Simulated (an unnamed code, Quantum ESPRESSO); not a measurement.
# BN (P6_3/mmc): modes at Γ and the response to a field, part 2 of 3

Which modes does BN (P6_3/mmc) have at the zone centre?

Quantum ESPRESSO 7.5; DFT LDA, scalar-relativistic, plane waves, PseudoDojo stringent norm-conserving pseudopotentials.

So far. Step 2 (A first look): A gap of 4.3 eV opens on this mesh, so the crystal is taken as an insulator; the start stands at -3.6 GPa. Step 4 (Ground state): The cell stands at -0.24 GPa, close enough for stiff modes, while soft ones can move. The relaxed cell has a = 2.488, c = 6.415 Å (conventional setting).

The database entry behind the starting cell differs from later determinations by our own check (about 0.3 % short, minor phase), so it need not match the best structure at ambient conditions.

**5. Linear response at Γ**

At q = 0 one unit cell holds all displacements; symmetry groups them into irreducible representations that are solved one by one. The response to a field gives ε∞ and the Born charges, which polar modes need.

File ph.in:

```
phonons
&INPUTPH
  prefix = 'x'
  outdir = './tmp'
  fildyn = 'g.dyn'
  tr2_ph = 1.0d-18
  epsil  = .true.
/
0.000000000 0.000000000 0.000000000
```

Command:

```
OMP_NUM_THREADS=1 mpirun -n 2 ph.x -nk 2 -in ph.in > ph.out
```

Log:

```text
[banners, grids, parts of the stress and lines that vanish by symmetry left out]
[banner, memory and clock lines left out]
Program PHONON v.7.5

     ./tmp/x.save/

     IMPORTANT: XC functional enforced from input :
     Exchange-correlation= PW
                           (   1   4   0   0   0   0   0)
     Any further DFT definition will be discarded
     Please, verify this is what you really want

     G-vector sticks info

     Reading collected, re-writing distributed wavefunctions in ./tmp/

     Number and degeneracy of irreps per q-point
       N         xq(1)         xq(2)         xq(3)   N irreps
       1   0.000000000   0.000000000   0.000000000       8
        1   1   2   2   1   1   2   2

     Calculation of q =    0.0000000   0.0000000   0.0000000

     phonons

     bravais-lattice index     =            4
     lattice parameter (alat)  =       4.7015  a.u.
     unit-cell volume          =     232.0709 (a.u.)^3
     number of atoms/cell      =            4
     number of atomic types    =            2
     kinetic-energy cut-off    =      72.0000  Ry
     charge density cut-off    =     288.0000  Ry
     convergence threshold     =      1.0E-18
     beta                      =       0.7000
     number of iterations used =            4
     Exchange-correlation= PW
                           (   1   4   0   0   0   0   0)

     celldm(1)=    4.70149  celldm(2)=    0.00000  celldm(3)=    2.57860
     celldm(4)=    0.00000  celldm(5)=    0.00000  celldm(6)=    0.00000

     crystal axes: (cart. coord. in units of alat)
               a(1) = (  1.0000  0.0000  0.0000 )
               a(2) = ( -0.5000  0.8660  0.0000 )
               a(3) = (  0.0000  0.0000  2.5786 )

     reciprocal axes: (cart. coord. in units 2 pi/alat)
               b(1) = (  1.0000  0.5774 -0.0000 )
               b(2) = (  0.0000  1.1547  0.0000 )
               b(3) = (  0.0000 -0.0000  0.3878 )

     Atoms inside the unit cell:

     Cartesian axes

     site n.  atom      mass           positions (alat units)
        1  B      10.8100   tau(    1) = (   -0.00000    0.57735    0.64465  )
        2  B      10.8100   tau(    2) = (    0.50000    0.28868    1.93395  )
        3  N      14.0070   tau(    3) = (   -0.00000    0.57735    1.93395  )
        4  N      14.0070   tau(    4) = (    0.50000    0.28868    0.64465  )

     Computing dynamical matrix for
                    q = (   0.0000000   0.0000000   0.0000000 )

     25 Sym.Ops. (with q -> -q+G )

     G cutoff =  161.2513  (  19133 G-vectors)     FFT grid: ( 25, 25, 72)
     number of k points=    36
                       cart. coord. in units 2pi/alat
        k(    1) = (   0.0000000   0.0000000   0.0000000), wk =   0.0061728
        k(    2) = (   0.0000000   0.0000000   0.0969517), wk =   0.0123457
        k(    3) = (   0.0000000   0.0000000  -0.1939035), wk =   0.0061728
        [... further k-points left out ...]

     PseudoPot. # 1 for B  read from file:
     ./pseudo/B.upf
     Pseudo is Norm-conserving + core correction, Zval =  3.0
     Using radial grid of 1498 points,  4 beta functions with:
                l(1) =   0
                l(2) =   0
                l(3) =   1
                l(4) =   1

     PseudoPot. # 2 for N  read from file:
     ./pseudo/N.upf
     Pseudo is Norm-conserving + core correction, Zval =  5.0
     Using radial grid of 1058 points,  4 beta functions with:
                l(1) =   0
                l(2) =   0
                l(3) =   1
                l(4) =   1

     Mode symmetry, D_6h(6/mmm) point group:

     Electric field:
     Dielectric constant
     Born effective charges as d Force / d E

     Atomic displacements:
     There are    8 irreducible representations

     Representation     1      1 modes -  To be done

     Representation     2      1 modes -  To be done

     Representation     3      2 modes -  To be done

     Representation     4      2 modes -  To be done

     Representation     5      1 modes -  To be done

     Representation     6      1 modes -  To be done

     Representation     7      2 modes -  To be done

     Representation     8      2 modes -  To be done

     Alpha used in Ewald sum =   2.8000

     Electric Fields Calculation

      thresh= 1.000E-02 alpha_mix =  0.700 |ddv_scf|^2 =  5.569E-07

      thresh= 7.463E-05 alpha_mix =  0.700 |ddv_scf|^2 =  2.138E-08

      thresh= 1.462E-05 alpha_mix =  0.700 |ddv_scf|^2 =  1.267E-10

      thresh= 1.126E-06 alpha_mix =  0.700 |ddv_scf|^2 =  4.323E-12

      thresh= 2.079E-07 alpha_mix =  0.700 |ddv_scf|^2 =  2.931E-14

      thresh= 1.712E-08 alpha_mix =  0.700 |ddv_scf|^2 =  7.094E-16

      thresh= 2.663E-09 alpha_mix =  0.700 |ddv_scf|^2 =  3.144E-18

      thresh= 1.773E-10 alpha_mix =  0.700 |ddv_scf|^2 =  2.703E-20

     End of electric fields calculation

          Dielectric constant in cartesian axis

          (       4.879102470       0.000000000       0.000000000 )
          (       0.000000000       4.879102470       0.000000000 )
          (       0.000000000      -0.000000000       2.901153970 )

          Effective charges (d Force / dE) in cartesian axis without acoustic sum rule applied (asr)

           atom    1  B     Mean Z*:        2.07979
      Ex  (        2.69782       -0.00000       -0.00000 )
      Ey  (        0.00000        2.69782       -0.00000 )
      Ez  (       -0.00000       -0.00000        0.84372 )
           atom    2  B     Mean Z*:        2.07979
      Ex  (        2.69782       -0.00000        0.00000 )
      Ey  (        0.00000        2.69782        0.00000 )
      Ez  (        0.00000        0.00000        0.84372 )
           atom    3  N     Mean Z*:       -2.07974
      Ex  (       -2.69787        0.00000        0.00000 )
      Ey  (        0.00000       -2.69787       -0.00000 )
      Ez  (        0.00000        0.00000       -0.84347 )
           atom    4  N     Mean Z*:       -2.07974
      Ex  (       -2.69787       -0.00000       -0.00000 )
      Ey  (        0.00000       -2.69787       -0.00000 )
      Ez  (        0.00000       -0.00000       -0.84347 )

          Effective charges Sum: Mean:        0.00011
             -0.00009        0.00000        0.00000
              0.00000       -0.00009        0.00000
             -0.00000       -0.00000        0.00050

          Effective charges (d Force / dE) in cartesian axis with asr applied:
           atom    1  B     Mean Z*:        2.07976
      E*x (        2.69785       -0.00000       -0.00000 )
      E*y (       -0.00000        2.69785        0.00000 )
      E*z (       -0.00000       -0.00000        0.84359 )
           atom    2  B     Mean Z*:        2.07976
      E*x (        2.69785       -0.00000        0.00000 )
      E*y (       -0.00000        2.69785        0.00000 )
      E*z (        0.00000        0.00000        0.84359 )
           atom    3  N     Mean Z*:       -2.07976
      E*x (       -2.69785        0.00000        0.00000 )
      E*y (        0.00000       -2.69785       -0.00000 )
      E*z (        0.00000        0.00000       -0.84359 )
           atom    4  N     Mean Z*:       -2.07976
      E*x (       -2.69785       -0.00000       -0.00000 )
      E*y (       -0.00000       -2.69785       -0.00000 )
      E*z (        0.00000       -0.00000       -0.84359 )

     Representation #   1 mode #   1

     Self-consistent Calculation

      thresh= 1.000E-02 alpha_mix =  0.700 |ddv_scf|^2 =  3.710E-05

      thresh= 6.091E-04 alpha_mix =  0.700 |ddv_scf|^2 =  4.311E-05

      thresh= 6.566E-04 alpha_mix =  0.700 |ddv_scf|^2 =  5.980E-10

      thresh= 2.445E-06 alpha_mix =  0.700 |ddv_scf|^2 =  1.713E-11

      thresh= 4.139E-07 alpha_mix =  0.700 |ddv_scf|^2 =  1.451E-13

      thresh= 3.810E-08 alpha_mix =  0.700 |ddv_scf|^2 =  3.710E-16

[...]
End of self-consistent calculation

     Convergence has been achieved

     Representation #   2 mode #   2

     Self-consistent Calculation

[...]
End of self-consistent calculation

     Convergence has been achieved

     Representation #   3 modes #   3   4

     Self-consistent Calculation

[...]
End of self-consistent calculation

     Convergence has been achieved

     Representation #   4 modes #   5   6

     Self-consistent Calculation

[...]
End of self-consistent calculation

     Convergence has been achieved

     Representation #   5 mode #   7

     Self-consistent Calculation

[...]
End of self-consistent calculation

     Convergence has been achieved

     Representation #   6 mode #   8

     Self-consistent Calculation

[...]
End of self-consistent calculation

     Convergence has been achieved

     Representation #   7 modes #   9  10

     Self-consistent Calculation

[...]
thresh= 1.638E-10 alpha_mix =  0.700 |ddv_scf|^2 =  1.936E-19

     End of self-consistent calculation

     Convergence has been achieved

     Representation #   8 modes #  11  12

     Self-consistent Calculation

      thresh= 1.000E-02 alpha_mix =  0.700 |ddv_scf|^2 =  2.028E-08

      thresh= 1.424E-05 alpha_mix =  0.700 |ddv_scf|^2 =  2.462E-10

      thresh= 1.569E-06 alpha_mix =  0.700 |ddv_scf|^2 =  9.090E-12

      thresh= 3.015E-07 alpha_mix =  0.700 |ddv_scf|^2 =  1.753E-13

      thresh= 4.186E-08 alpha_mix =  0.700 |ddv_scf|^2 =  2.958E-16

      thresh= 1.720E-09 alpha_mix =  0.700 |ddv_scf|^2 =  6.894E-19

     End of self-consistent calculation

     Convergence has been achieved

     Number of q in the star =    1
     List of q in the star:
          1   0.000000000   0.000000000   0.000000000

          Dielectric constant in cartesian axis

          (       4.879102470       0.000000000       0.000000000 )
          (       0.000000000       4.879102470       0.000000000 )
          (       0.000000000      -0.000000000       2.901153970 )

          Effective charges (d Force / dE) in cartesian axis without acoustic sum rule applied (asr)

           atom    1  B     Mean Z*:        2.07979
      Ex  (        2.69782       -0.00000       -0.00000 )
      Ey  (        0.00000        2.69782       -0.00000 )
      Ez  (       -0.00000       -0.00000        0.84372 )
           atom    2  B     Mean Z*:        2.07979
      Ex  (        2.69782       -0.00000        0.00000 )
      Ey  (        0.00000        2.69782        0.00000 )
      Ez  (        0.00000        0.00000        0.84372 )
           atom    3  N     Mean Z*:       -2.07974
      Ex  (       -2.69787        0.00000        0.00000 )
      Ey  (        0.00000       -2.69787       -0.00000 )
      Ez  (        0.00000        0.00000       -0.84347 )
           atom    4  N     Mean Z*:       -2.07974
      Ex  (       -2.69787       -0.00000       -0.00000 )
      Ey  (        0.00000       -2.69787       -0.00000 )
      Ez  (        0.00000       -0.00000       -0.84347 )

          Effective charges Sum: Mean:        0.00011
             -0.00009        0.00000        0.00000
              0.00000       -0.00009        0.00000
             -0.00000       -0.00000        0.00050

          Effective charges (d Force / dE) in cartesian axis with asr applied:
           atom    1  B     Mean Z*:        2.07976
      E*x (        2.69785       -0.00000       -0.00000 )
      E*y (       -0.00000        2.69785        0.00000 )
      E*z (       -0.00000       -0.00000        0.84359 )
           atom    2  B     Mean Z*:        2.07976
      E*x (        2.69785       -0.00000        0.00000 )
      E*y (       -0.00000        2.69785        0.00000 )
      E*z (        0.00000        0.00000        0.84359 )
           atom    3  N     Mean Z*:       -2.07976
      E*x (       -2.69785        0.00000        0.00000 )
      E*y (        0.00000       -2.69785       -0.00000 )
      E*z (        0.00000        0.00000       -0.84359 )
           atom    4  N     Mean Z*:       -2.07976
      E*x (       -2.69785       -0.00000       -0.00000 )
      E*y (       -0.00000       -2.69785       -0.00000 )
      E*z (        0.00000       -0.00000       -0.84359 )

     Diagonalizing the dynamical matrix

     q = (    0.000000000   0.000000000   0.000000000 )

 **************************************************************************
     freq (    1) =      -0.075712 [THz] =      -2.525494 [cm-1]
     freq (    2) =      -0.075712 [THz] =      -2.525494 [cm-1]
     freq (    3) =      -0.057797 [THz] =      -1.927913 [cm-1]
     freq (    4) =       1.589562 [THz] =      53.022090 [cm-1]
     freq (    5) =       1.589562 [THz] =      53.022090 [cm-1]
     freq (    6) =       3.657450 [THz] =     121.999408 [cm-1]
     freq (    7) =      22.557196 [THz] =     752.427084 [cm-1]
     freq (    8) =      24.485875 [THz] =     816.760869 [cm-1]
     freq (    9) =      41.596639 [THz] =    1387.514521 [cm-1]
     freq (   10) =      41.596639 [THz] =    1387.514521 [cm-1]
     freq (   11) =      41.597354 [THz] =    1387.538388 [cm-1]
     freq (   12) =      41.597354 [THz] =    1387.538388 [cm-1]
 **************************************************************************

     Mode symmetry, D_6h(6/mmm) point group:

     freq (   1-   2) =         -2.5  [cm-1]   --> E_1u            I
     freq (   3-   3) =         -1.9  [cm-1]   --> A_2u            I
     freq (   4-   5) =         53.0  [cm-1]   --> E_2g            R
     freq (   6-   6) =        122.0  [cm-1]   --> B_1g
     freq (   7-   7) =        752.4  [cm-1]   --> A_2u            I
     freq (   8-   8) =        816.8  [cm-1]   --> B_1g
     freq (   9-  10) =       1387.5  [cm-1]   --> E_2g            R
     freq (  11-  12) =       1387.5  [cm-1]   --> E_1u            I
```

Hardware: 2 MPI ranks of Arm Neoverse V2, shared host.

Numbers from this step:

```
miss of the charge sum rule                                       : 5.00e-4 e
largest acoustic frequency at the zone centre before the sum rule : -2.53 cm⁻¹
highest optical zone-centre mode (no LO-TO term)                  : 1388 cm⁻¹
lowest optical zone-centre mode                                   : 53.02 cm⁻¹
mean high-frequency dielectric constant                           : 4.220
largest Born charge in size (third of the trace)                  : 2.080 e
```

Optical modes; normalised displacements of the dynamical-matrix file. Modes at Γ, with each element's share of the kinetic energy:

| mode | frequency (cm⁻¹) | symmetry | B % | N % |
| --- | --- | --- | --- | --- |
| 1 | 53.0 | E2g | 44 | 56 |
| 2 | 53.0 | E2g | 44 | 56 |
| 3 | 122.0 | B1g | 44 | 56 |
| 4 | 752.4 | A2u | 56 | 44 |
| 5 | 816.8 | B1g | 56 | 44 |
| 6 | 1387.5 | E2g | 56 | 44 |
| 7 | 1387.5 | E2g | 56 | 44 |
| 8 | 1387.5 | E1u | 56 | 44 |
| 9 | 1387.5 | E1u | 56 | 44 |

Displacements in mode 1 (53.0 cm⁻¹), the largest set to 1:
```
B1  -0.30 -1.00  0.00
B2   0.30  1.00  0.00
N3   0.30  1.00  0.00
N4  -0.30 -1.00  0.00
```

Displacements in mode 5 (816.8 cm⁻¹), the largest set to 1:
```
B1   0.00  0.00 -1.00
B2   0.00  0.00  1.00
N3   0.00  0.00 -0.78
N4   0.00  0.00  0.78
```

Born charge (rows field, columns displacement), before the sum rule (e), principal values of the symmetric part by kind of site:

| atom | atoms with these values | low | middle | high | mean |
| --- | --- | --- | --- | --- | --- |
| B1 | 2 | 0.84 | 2.70 | 2.70 | 2.08 |
| N3 | 2 | -2.70 | -2.70 | -0.84 | -2.08 |

In full for N3:

```
-2.70  0.00  0.00
 0.00 -2.70  0.00
 0.00  0.00 -0.84
```

High-frequency dielectric tensor:

```
4.88 0.00 0.00
0.00 4.88 0.00
0.00 0.00 2.90
```

The acoustic modes at Γ come out as far as 2.5 cm⁻¹ from zero, where they should vanish, a small numerical error; the Born charges miss their sum rule by 5.0e-4 e, which is good.

**6. Zone-centre analysis**

A rigid shift of the crystal must cost nothing, but grids and finite bases break this; the acoustic sum rule is imposed before the matrix is diagonalised again. With Born charges the intensities follow, and the static dielectric tensor.

File dynmat.in:

```
&INPUT
  fildyn = 'g.dyn'
  asr    = 'simple'
  lperm  = .true.
/
```

Command:

```
dynmat.x -in dynmat.in > dynmat.out
```

Log:

```text
[banner, memory and clock lines left out]
Program DYNMAT v.7.5

     Reading Dynamical Matrix from file g.dyn
     ...Force constants read
     ...epsilon and Z* read
     A direction for q was not specified:TO-LO splitting will be absent

     Polarizability (A^3 units)
     multiply by 0.482332 for Clausius-Mossotti correction
        10.615621    0.000000    0.000000
         0.000000   10.615621   -0.000000
         0.000000    0.000000    5.202732

     IR activities are in (D/A)^2/amu units

# mode   [cm-1]    [THz]      IR
    1     -0.00   -0.0000    0.0000
    2      0.00    0.0000    0.0000
    3      0.00    0.0000    0.0000
    4     53.08    1.5914    0.0000
    5     53.08    1.5914    0.0000
    6    122.01    3.6579    0.0000
    7    752.43   22.5573    5.3820
    8    816.76   24.4859    0.0000
    9   1387.52   41.5967   55.0441
   10   1387.52   41.5967   55.0441
   11   1387.54   41.5974    0.0000
   12   1387.54   41.5974    0.0000

Electronic dielectric permittivity tensor (relative, adimensional)
         4.879102    0.000000    0.000000
         0.000000    4.879102   -0.000000
         0.000000    0.000000    2.901154

 ... with zone-center polar mode contributions
         6.652328   -0.000000   -0.000000
        -0.000000    6.652328    0.000000
        -0.000000    0.000000    3.490734

2 [cm-1]
[end of the log left out, with the tail of the file of modes that dynmat.x writes under the same name]
```

Numbers from this step:

```yaml
lowest_optical_zone_centre_mode: 53.08 cm⁻¹
mean_static_dielectric_constant: 5.598
```

Zone-centre frequencies as printed; negative means imaginary. Modes:

| mode | frequency (cm⁻¹) |
| --- | --- |
| 1 | 0 |
| 2 | 0 |
| 3 | 0 |
| 4 | 53.08 |
| 5 | 53.08 |
| 6 | 122 |
| 7 | 752.4 |
| 8 | 816.8 |
| 9 | 1388 |
| 10 | 1388 |
| 11 | 1388 |
| 12 | 1388 |

Degenerate modes summed, no LO-TO term. Infrared lines, with heights relative to the strongest:

| position (cm⁻¹) | lines merged | IR intensity, relative |
| --- | --- | --- |
| 53 | 2 | 0.0 |
| 122 | 1 | 0.0 |
| 752 | 1 | 4.9 |
| 817 | 1 | 0.0 |
| 1388 | 4 | 100 |

Static dielectric tensor (ions relaxed, fixed cell):

```
6.65 0.00 0.00
0.00 6.65 0.00
0.00 0.00 3.49
```

The rule moves no optical mode by more than 0.1 cm⁻¹.

**7. Sum rules set otherwise (asr no)**

Without the rule the raw error of the acoustic modes shows.

File dynmat.in:

```
&INPUT
  fildyn = 'g.dyn'
  asr    = 'no'
  lperm  = .true.
/
```

Command:

```
dynmat.x -in dynmat.in > dynmat.out
```

Log:

```text
[banner, memory and clock lines left out]
Program DYNMAT v.7.5

     Reading Dynamical Matrix from file g.dyn
     ...Force constants read
     ...epsilon and Z* read
     A direction for q was not specified:TO-LO splitting will be absent

     Polarizability (A^3 units)
     multiply by 0.482332 for Clausius-Mossotti correction
        10.615621    0.000000    0.000000
         0.000000   10.615621   -0.000000
         0.000000    0.000000    5.202732

     IR activities are in (D/A)^2/amu units

# mode   [cm-1]    [THz]      IR
    1     -2.53   -0.0757    0.0000
    2     -2.53   -0.0757    0.0000
    3     -1.93   -0.0578    0.0000
    4     53.02    1.5896    0.0000
    5     53.02    1.5896    0.0000
    6    122.00    3.6575    0.0000
    7    752.43   22.5572    5.3822
    8    816.76   24.4859    0.0000
    9   1387.51   41.5966   55.0440
   10   1387.51   41.5966   55.0440
   11   1387.54   41.5974    0.0000
   12   1387.54   41.5974    0.0000

Electronic dielectric permittivity tensor (relative, adimensional)
         4.879102    0.000000    0.000000
         0.000000    4.879102   -0.000000
         0.000000    0.000000    2.901154

 ... with zone-center polar mode contributions
         6.652329   -0.000000    0.000000
        -0.000000    6.652329   -0.000000
         0.000000   -0.000000    3.490759

0 [cm-1]
[end of the log left out, with the tail of the file of modes that dynmat.x writes under the same name]
```

This step gave:

```yaml
lowest_optical_zone_centre_mode: 53.02 cm⁻¹
```

Zone-centre frequencies as printed; negative means imaginary. Modes:

| mode | frequency (cm⁻¹) |
| --- | --- |
| 1 | -2.53 |
| 2 | -2.53 |
| 3 | -1.93 |
| 4 | 53.02 |
| 5 | 53.02 |
| 6 | 122 |
| 7 | 752.4 |
| 8 | 816.8 |
| 9 | 1388 |
| 10 | 1388 |
| 11 | 1388 |
| 12 | 1388 |

Against the first rule no mode moves by more than 2.6 cm⁻¹.

(Continued in part 3 of 3.)

[Host names and launcher messages were left out of these logs when they were recorded.]

[Logs are printed without paths, hosts, clocks, repeated set-up lines and the standing remarks that a program may print on its own settings, such as how far it seeks lower states.]

[Hosts, paths, dates, database ids (printed as entryN), source tags and the programs' standing remarks are cut or masked in the printed files.]
